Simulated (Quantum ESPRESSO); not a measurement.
# Al2O3(0001), one Al layer on each face: a series in the number of units, part 3 of 13

Aim: how the results for Al2O3(0001), one Al layer on each face change with the number of units.

Quantum ESPRESSO 7.5; plane-wave DFT, PBE, GBRV ultrasoft pseudopotentials.

So far. Step 2 (Variable-cell relaxation of the reference):  The last row is no step: it is a fresh SCF in the final cell with a new plane-wave basis, -2 meV from the row before.

**4. Relaxation with pw.x, 2 units**

What the set-up leaves free in this member is relaxed.

System of this step: Al2O3(0001), one Al layer on each face, 2 units. The cell holds 10 atoms: 4 Al and 6 O. Its edges and angles: a = 4.815 Å, b = 4.815 Å, c = 19.912 Å, α = 90.0°, β = 90.0°, γ = 120.0°. It derives from Al2O3. Vacuum lies along c.

Contents of m0.relax.in:

```
&control
  prefix = 'm0.relax'
  outdir = './out'
  pseudo_dir = './pseudo'
  nstep = 90
  forc_conv_thr = 6e-05
  calculation = 'relax'
  etot_conv_thr = 1e-07
/
&system
  ibrav = 0
  nat = 10
  ntyp = 2
  ecutwfc = 40
  ecutrho = 200
  occupations = 'fixed'
/
&electrons
  conv_thr = 1e-10
  mixing_beta = 0.4
  electron_maxstep = 120
/
&ions
/
ATOMIC_SPECIES
  Al  26.9815  al_pbe_v1.uspp.F.UPF
  O   15.9990  o_pbe_v1.2.uspp.F.UPF
CELL_PARAMETERS angstrom
  4.81477010500000 0.00000000000000 0.00000000000000
  -2.40738505250000 4.16971322504447 0.00000000000000
  0.00000000000000 0.00000000000000 19.91212100075239
ATOMIC_POSITIONS crystal
  Al  0.333333333300 0.666666666700 0.402343247071
  O   0.360666666700 0.333333333300 0.445013089567
  O   0.666666666700 0.027333333300 0.445013089567
  O   0.972666666700 0.639333333300 0.445013089567
  Al  0.000000000000 0.000000000000 0.487682932063
  Al  0.666666666700 0.333333333300 0.512317067937
  O   0.306000000000 0.000000000000 0.554986910433
  O   0.000000000000 0.306000000000 0.554986910433
  O   0.694000000000 0.694000000000 0.554986910433
  Al  0.333333333300 0.666666666700 0.597656752929
K_POINTS automatic
  6 6 1 0 0 0
```

On the command line:

```bash
$ OMP_NUM_THREADS=1 mpirun -n 8 pw.x -nk 2 -in m0.relax.in > m0.relax.out
```

What it wrote:

```text
[banner, memory and clock lines left out]
Program PWSCF v.7.5 starts

          URL

     Message from routine setup:
     using ibrav=0 with symmetry is DISCOURAGED, use correct ibrav instead

     bravais-lattice index     =            0
     lattice parameter (alat)  =       9.0986  a.u.
     unit-cell volume          =    2697.7138 (a.u.)^3
     number of atoms/cell      =           10
     number of atomic types    =            2
     number of electrons       =        48.00
     number of Kohn-Sham states=           24
     kinetic-energy cutoff     =      40.0000  Ry
     charge density cutoff     =     200.0000  Ry
     scf convergence threshold =      1.0E-10
     mixing beta               =       0.4000
     number of iterations used =            8  plain     mixing
     energy convergence thresh.=      1.0E-07
     force convergence thresh. =      6.0E-05
     Exchange-correlation= SLA  PW   PBE  PBE
                           (   1   4   3   4   0   0   0)
     nstep                     =           90

     celldm(1)=   9.098597  celldm(2)=   0.000000  celldm(3)=   0.000000
     celldm(4)=   0.000000  celldm(5)=   0.000000  celldm(6)=   0.000000

     crystal axes: (cart. coord. in units of alat)
               a(1) = (   1.000000   0.000000   0.000000 )
               a(2) = (  -0.500000   0.866025   0.000000 )
               a(3) = (   0.000000   0.000000   4.135633 )

     reciprocal axes: (cart. coord. in units 2 pi/alat)
               b(1) = (  1.000000  0.577350 -0.000000 )
               b(2) = (  0.000000  1.154701  0.000000 )
               b(3) = (  0.000000 -0.000000  0.241801 )

     PseudoPot. # 1 for Al read from file:
     ./pseudo/al_pbe_v1.uspp.F.UPF
     Pseudo is Ultrasoft + core correction, Zval =  3.0
     Generated by new atomic code, or converted to UPF format
     Using radial grid of  893 points,  3 beta functions with:
                l(1) =   0
                l(2) =   1
                l(3) =   2
     Q(r) pseudized with  8 coefficients,  rinner =    0.900   0.900   0.900
                                                       0.900   0.900

     PseudoPot. # 2 for O  read from file:
     ./pseudo/o_pbe_v1.2.uspp.F.UPF
     Pseudo is Ultrasoft + core correction, Zval =  6.0
     Generated by new atomic code, or converted to UPF format
     Using radial grid of  737 points,  5 beta functions with:
                l(1) =   0
                l(2) =   0
                l(3) =   1
                l(4) =   1
                l(5) =   2
     Q(r) pseudized with  8 coefficients,  rinner =    0.900   0.900   0.900
                                                       0.900   0.900

     atomic species   valence    mass     pseudopotential
     Al                3.00    26.98150     Al( 1.00)
     O                 6.00    15.99900     O ( 1.00)

      6 Sym. Ops., with inversion, found ( 3 have fractional translation)

   Cartesian axes

     site n.     atom                  positions (alat units)
         1        Al     tau(   1) = (  -0.0000000   0.5773503   1.6639439  )
         2        O      tau(   2) = (   0.1940000   0.2886751   1.8404107  )
         3        O      tau(   3) = (   0.6530000   0.0236714   1.8404107  )
         4        O      tau(   4) = (   0.6530000   0.5536789   1.8404107  )
         5        Al     tau(   5) = (   0.0000000   0.0000000   2.0168775  )
         6        Al     tau(   6) = (   0.5000000   0.2886751   2.1187553  )
         7        O      tau(   7) = (   0.3060000   0.0000000   2.2952221  )
         8        O      tau(   8) = (  -0.1530000   0.2650038   2.2952221  )
         9        O      tau(   9) = (   0.3470000   0.6010216   2.2952221  )
        10        Al     tau(  10) = (  -0.0000000   0.5773503   2.4716888  )

     number of k points=     8
                       cart. coord. in units 2pi/alat
        k(    1) = (   0.0000000   0.0000000   0.0000000), wk =   0.0555556
        k(    2) = (   0.0000000   0.1924501   0.0000000), wk =   0.3333333
        k(    3) = (   0.0000000   0.3849002   0.0000000), wk =   0.3333333
        k(    4) = (   0.0000000  -0.5773503   0.0000000), wk =   0.1666667
        k(    5) = (   0.1666667   0.2886751   0.0000000), wk =   0.3333333
        k(    6) = (   0.1666667   0.4811252   0.0000000), wk =   0.3333333
        k(    7) = (   0.3333333   0.5773503   0.0000000), wk =   0.1111111
        k(    8) = (  -0.1666667   0.4811252   0.0000000), wk =   0.3333333

     Dense  grid:   129007 G-vectors     FFT dimensions: (  45,  45, 180)

     Smooth grid:    92143 G-vectors     FFT dimensions: (  45,  45, 160)

     Initial potential from superposition of free atoms

     starting charge      47.9901, renormalised to      48.0000

     negative rho (up, down):  3.608E-04 0.000E+00
     Starting wfcs are   40 randomized atomic wfcs

     per-process dynamical memory:    36.6 Mb

     Self-consistent Calculation

     iteration #  1     ecut=    40.00 Ry     beta= 0.40
     Davidson diagonalization with overlap
     ethr =  1.00E-02,  avg # of iterations =  2.0

     negative rho (up, down):  3.887E-04 0.000E+00

     total energy              =    -220.28285368 Ry
     estimated scf accuracy    <       4.06203956 Ry

     iteration #  2     ecut=    40.00 Ry     beta= 0.40
     Davidson diagonalization with overlap
     ethr =  8.46E-03,  avg # of iterations =  2.9

     negative rho (up, down):  5.100E-04 0.000E+00

     total energy              =    -221.26788322 Ry
     estimated scf accuracy    <       0.24270482 Ry

     iteration #  3     ecut=    40.00 Ry     beta= 0.40
     Davidson diagonalization with overlap
     ethr =  5.06E-04,  avg # of iterations =  4.5

     negative rho (up, down):  5.185E-04 0.000E+00

     total energy              =    -221.23002378 Ry
     estimated scf accuracy    <       0.24233882 Ry

     iteration #  4     ecut=    40.00 Ry     beta= 0.40
     Davidson diagonalization with overlap
     ethr =  5.05E-04,  avg # of iterations =  4.5

     negative rho (up, down):  5.387E-04 0.000E+00

     total energy              =    -221.31399802 Ry
     estimated scf accuracy    <       0.10526947 Ry

     iteration #  5     ecut=    40.00 Ry     beta= 0.40
     Davidson diagonalization with overlap
     ethr =  2.19E-04,  avg # of iterations =  1.0

     negative rho (up, down):  6.137E-04 0.000E+00

     total energy              =    -221.28561961 Ry
     estimated scf accuracy    <       0.08948657 Ry

     iteration #  6     ecut=    40.00 Ry     beta= 0.40
     Davidson diagonalization with overlap
     ethr =  1.86E-04,  avg # of iterations =  3.0

[...]
Al               0.6666666667        0.3333333333        0.5000065872
O                0.3334104075        0.0170782220        0.5545229358
O               -0.0170782220        0.3163321855        0.5545229358
O                0.6836678145        0.6665895925        0.5545229358
Al               0.3333333333        0.6666666667        0.5699861691

     XML data file
     NEW-OLD atomic charge density approx. for the potential

     negative rho (up, down):  9.513E-04 0.000E+00

     per-process dynamical memory:    70.2 Mb

     Self-consistent Calculation

     iteration #  1     ecut=    40.00 Ry     beta= 0.40
     Davidson diagonalization with overlap
     ethr =  1.00E-06,  avg # of iterations =  2.0

     Threshold (ethr) on eigenvalues was too large:
     Diagonalizing with lowered threshold

     Davidson diagonalization with overlap
     ethr =  3.01E-09,  avg # of iterations =  2.9

     negative rho (up, down):  9.520E-04 0.000E+00

     total energy              =    -221.63610821 Ry
     estimated scf accuracy    <       0.00000224 Ry

     iteration #  2     ecut=    40.00 Ry     beta= 0.40
     Davidson diagonalization with overlap
     ethr =  4.67E-09,  avg # of iterations =  2.0

     negative rho (up, down):  9.526E-04 0.000E+00

     total energy              =    -221.63610835 Ry
     estimated scf accuracy    <       0.00000023 Ry

     iteration #  3     ecut=    40.00 Ry     beta= 0.40
     Davidson diagonalization with overlap
     ethr =  4.80E-10,  avg # of iterations =  2.1

     negative rho (up, down):  9.529E-04 0.000E+00

     total energy              =    -221.63610840 Ry
     estimated scf accuracy    <       0.00000002 Ry

     iteration #  4     ecut=    40.00 Ry     beta= 0.40
     Davidson diagonalization with overlap
     ethr =  3.78E-11,  avg # of iterations =  2.0

     negative rho (up, down):  9.532E-04 0.000E+00

     total energy              =    -221.63610840 Ry
     estimated scf accuracy    <          3.8E-09 Ry

     iteration #  5     ecut=    40.00 Ry     beta= 0.40
     Davidson diagonalization with overlap
     ethr =  7.97E-12,  avg # of iterations =  2.0

     negative rho (up, down):  9.532E-04 0.000E+00

     total energy              =    -221.63610840 Ry
     estimated scf accuracy    <          2.3E-10 Ry

     iteration #  6     ecut=    40.00 Ry     beta= 0.40
     Davidson diagonalization with overlap
     ethr =  4.73E-13,  avg # of iterations =  2.0

     negative rho (up, down):  9.532E-04 0.000E+00

     total energy              =    -221.63610840 Ry
     estimated scf accuracy    <          4.1E-11 Ry

     iteration #  7     ecut=    40.00 Ry     beta= 0.40
     Davidson diagonalization with overlap
     ethr =  1.00E-13,  avg # of iterations =  2.2

     negative rho (up, down):  9.533E-04 0.000E+00

     End of self-consistent calculation

          k = 0.0000 0.0000 0.0000 ( 11409 PWs)   bands (ev):

   -21.1725 -19.7460 -19.0941 -19.0941 -18.9650 -18.9650  -8.2955  -7.4496
    -7.4496  -7.2430  -6.5336  -6.5052  -6.5052  -6.2832  -5.6134  -4.3931
    -4.3931  -3.8461  -3.8263  -3.8263  -3.0753  -3.0753  -2.8125  -2.8125

          k = 0.0000 0.1925 0.0000 ( 11506 PWs)   bands (ev):

   -21.0558 -19.6716 -19.2881 -19.2113 -18.9497 -18.9285  -8.3030  -7.8690
    -7.6596  -6.8098  -6.7574  -6.5340  -5.8884  -5.8031  -5.0832  -4.6596
    -4.5294  -4.3136  -3.8237  -3.4683  -3.3898  -3.2203  -3.0194  -2.8155

          k = 0.0000 0.3849 0.0000 ( 11534 PWs)   bands (ev):

   -20.7260 -19.7153 -19.4751 -19.3505 -19.0016 -18.9764  -8.4630  -7.8672
    -7.7721  -6.8297  -6.7146  -5.8699  -5.4566  -5.1779  -5.1072  -4.8874
    -4.5706  -4.2180  -4.2122  -3.8933  -3.4089  -3.1909  -3.1561  -2.9011

          k = 0.0000-0.5774 0.0000 ( 11562 PWs)   bands (ev):

   -20.2854 -20.1985 -19.4176 -19.2174 -19.2016 -18.9956  -8.5709  -7.9351
    -7.4798  -6.6107  -6.5759  -5.9855  -5.9811  -4.9891  -4.9148  -4.8022
    -4.6425  -4.3634  -3.9775  -3.7838  -3.5095  -3.3127  -3.1036  -2.9180

          k = 0.1667 0.2887 0.0000 ( 11507 PWs)   bands (ev):

   -20.8326 -19.5373 -19.4871 -19.4373 -18.9691 -18.9471  -8.2629  -8.0387
    -7.7700  -6.8907  -6.8002  -5.9007  -5.5505  -5.1533  -5.0995  -4.8845
    -4.5814  -4.4672  -3.9691  -3.7816  -3.4242  -3.2289  -3.1301  -2.8354

          k = 0.1667 0.4811 0.0000 ( 11528 PWs)   bands (ev):

   -20.4291 -19.9239 -19.5806 -19.3062 -19.0818 -18.9980  -8.3314  -7.8827
    -7.6656  -6.8158  -6.7197  -6.0627  -5.6795  -5.2753  -5.0338  -4.5604
    -4.5106  -4.3516  -4.0423  -3.8408  -3.4364  -3.1963  -3.0473  -2.9288

          k = 0.3333 0.5774 0.0000 ( 11529 PWs)   bands (ev):

   -20.0420 -20.0420 -19.9239 -19.1418 -19.1051 -19.1051  -7.9845  -7.7796
    -7.7796  -7.0230  -6.5694  -6.5694  -5.6306  -5.2827  -5.2827  -4.3788
    -4.3788  -4.0637  -4.0637  -3.9931  -3.2297  -3.1872  -2.9709  -2.9709

          k =-0.1667 0.4811 0.0000 ( 11528 PWs)   bands (ev):

   -20.4291 -19.9239 -19.5806 -19.3061 -19.0819 -18.9979  -8.3314  -7.8829
    -7.6654  -6.8157  -6.7199  -6.0623  -5.6799  -5.2756  -5.0334  -4.5608
    -4.5106  -4.3511  -4.0426  -3.8405  -3.4370  -3.1960  -3.0475  -2.9286

     highest occupied level (ev):    -2.8125

!    total energy              =    -221.63610840 Ry
     estimated scf accuracy    <          5.1E-12 Ry

     The total energy is the sum of the following terms:
     one-electron contribution =   -1676.07362831 Ry
     hartree contribution      =     855.40469523 Ry
     xc contribution           =     -62.15527781 Ry
     ewald contribution        =     661.18810249 Ry

     convergence has been achieved in   7 iterations

     negative rho (up, down):  9.533E-04 0.000E+00

     Forces acting on atoms (cartesian axes, Ry/au):

     atom    1 type  1   force =     0.00000000    0.00000000   -0.00002000
     atom    2 type  2   force =     0.00027366   -0.00003729   -0.00018166
     atom    3 type  2   force =    -0.00010454    0.00025565   -0.00018166
     atom    4 type  2   force =    -0.00016913   -0.00021836   -0.00018166
     atom    5 type  1   force =     0.00000000    0.00000000    0.00015661
     atom    6 type  1   force =     0.00000000   -0.00000000   -0.00015661
     atom    7 type  2   force =    -0.00027366    0.00003729    0.00018166
     atom    8 type  2   force =     0.00010454   -0.00025565    0.00018166
     atom    9 type  2   force =     0.00016913    0.00021836    0.00018166
     atom   10 type  1   force =     0.00000000    0.00000000    0.00002000

     Total force =     0.000840     Total SCF correction =     0.000011
     Energy error            =      4.1E-06 Ry
     Gradient error          =      2.7E-04 Ry/Bohr

     number of scf cycles    =  13
     number of bfgs steps    =  12

     energy             old  =    -221.6361042853 Ry
     energy             new  =    -221.6361083987 Ry

     CASE: energy            _new < energy            _old

     new trust radius        =       0.0006537631 bohr
     new conv_thr            =            4.6E-12 Ry

ATOMIC_POSITIONS (crystal)
Al               0.3333333333        0.6666666667        0.4300086736
O                0.3332946121        0.3162312452        0.4454657047
O                0.6837687548        0.0170633667        0.4454657047
O                0.9829366333        0.6667053879        0.4454657047
Al               0.0000000000        0.0000000000        0.4999901390
Al               0.6666666667        0.3333333333        0.5000098610
O                0.3333720546        0.0171020881        0.5545342953
O               -0.0171020881        0.3162699666        0.5545342953
O                0.6837300334        0.6666279454        0.5545342953
Al               0.3333333333        0.6666666667        0.5699913264

     XML data file
     NEW-OLD atomic charge density approx. for the potential

     negative rho (up, down):  9.528E-04 0.000E+00

     per-process dynamical memory:    70.2 Mb

     Self-consistent Calculation

     iteration #  1     ecut=    40.00 Ry     beta= 0.40
     Davidson diagonalization with overlap
     ethr =  1
```

Wall time 4.3 min (8 MPI ranks of Arm Neoverse N1, shared host); peak memory 0.77 GiB.

Step by step:

| step | energy less that of the first step (eV) | largest force (eV/Å) |
| --- | --- | --- |
| 1 | 0.0000 | 6.3917 |
| 2 | -2.0547 | 4.8333 |
| 3 | -3.3126 | 2.5622 |
| 4 | -4.1383 | 1.3910 |
| 5 | -4.4021 | 0.7977 |
| 6 | -4.4935 | 0.6452 |
| 7 | -4.5538 | 0.3414 |
| 8 | -4.5653 | 0.2204 |
| 9 | -4.5722 | 0.0792 |
| 10 | -4.5737 | 0.0608 |
| 11 | -4.5745 | 0.0498 |
| 12 | -4.5749 | 0.0215 |
| 13 | -4.5750 | 0.0085 |
| 14 | -4.5750 | 0.0042 |
| 15 | -4.5750 | 0.0020 |
| 16 | -4.5750 | 0.0004 |

The atoms that moved most (Å):

| atom | dx | dy | dz | length |
| --- | --- | --- | --- | --- |
| Al1 | 0.000 | 0.000 | 0.551 | 0.551 |
| Al10 | 0.000 | 0.000 | -0.551 | 0.551 |
| Al6 | 0.000 | 0.000 | -0.245 | 0.245 |
| Al5 | 0.000 | 0.000 | 0.245 | 0.245 |
| O3 | 0.107 | -0.043 | 0.009 | 0.115 |
| O8 | -0.107 | 0.043 | -0.009 | 0.115 |
| O2 | -0.090 | -0.071 | 0.009 | 0.115 |
| O7 | 0.090 | 0.071 | -0.009 | 0.115 |

The relaxation lowers the energy by 457 meV an atom.

This step gave:

```
free energy                    : -3015.5129 eV
valence top, on the run's zero : -2.813 eV
```

(Continued in part 4 of 13.)

[Logs are printed without paths, hosts, clocks, repeated set-up lines and the standing remarks that a program may print on its own settings, such as how far it seeks lower states.]

[Hosts, paths, dates, database ids (printed as entryN), source tags and the programs' standing remarks are cut or masked in the printed files.]

[Maps of the electrostatic potential energy from the unnamed code leave out the sawtooth potential of an applied field or a dipole correction, so their vacuum need not be flat; planar profiles and work functions include it.]
